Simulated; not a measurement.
System: MoS2 (2H monolayer).

The cell holds 3 atoms: 1 Mo and 2 S. Its edges and angles: a = 3.117 Å, b = 3.117 Å, c = 29.500 Å, α = 90.0°, β = 90.0°, γ = 120.0°. Vacuum lies along c.

```
Mo S
1.0
     3.11680    0.00000    0.00000
    -1.55840    2.69923    0.00000
     0.00000    0.00000   29.50000
Mo S
1 2
Direct
  0.33333 0.66667 0.50000
  0.66667 0.33333 0.55303
  0.66667 0.33333 0.44697
```

The structure was relaxed with PBEsol-D3(BJ). The runs that relaxed it are not among those shown. PAW set soft_1, made with PBE.

Gaps computed with an electronic-structure code without a self-energy: PBEsol 1.90 eV and HSE06 2.39 eV.

Estimate the G0W0@PBEsol gap with 9×9×1 mesh, 481 empty bands, screening to 90 eV, default PAW files.

About 2.65 eV: on its mesh the run moves the gap from 1.90 eV by +0.75 eV. A band edge moves to another state on the way. Among the scalar-relativistic levels given, HSE06 is nearest (−0.26 eV). Bands and cutoff are finite, so the gap is not at the basis limit. The miss can reach some tenths of an eV and take either sign; the mesh is an error of its own. The mesh in the plane is coarse for a sheet; gap and any exciton binding can still move on denser ones. The many-body steps are scalar-relativistic: spin-orbit coupling is not in them.

Wall times of the underlying runs (MoS2, 3 atoms, k-mesh 9×9×1, cutoff 420 eV), all on 1 × NVIDIA H100 80GB HBM3 (shared by up to 6 runs) with 3 threads of AMD EPYC 7R13 (Zen 3), shared host:

| run | level | empty bands | screening cutoff | frequencies | wall time |
| --- | --- | --- | --- | --- | --- |
| SCF and bands | PBEsol | – | – | – | 18 s |
| G0W0 | PBEsol | 481 | 90 eV | contour deformation | 59 s |
| SCF and bands | HSE06 | – | – | – | 42 s |

[Paths, hosts, dates, memory and timing lines, banners, echoed tables and standing remarks are left out of the program output.]

[Logs are printed without paths, hosts, clocks, repeated set-up lines and the standing remarks that a program may print on its own settings, such as how far it seeks lower states.]

[Runs of the session that timed out or met a known fault of the program may be left out.]

[Cells called generated may have been cut or substituted from an entry of the Crystallography Open Database or the Materials Project.]

[Hosts, paths, dates, database ids (printed as entryN), source tags and the programs' standing remarks are cut or masked in the printed files.]
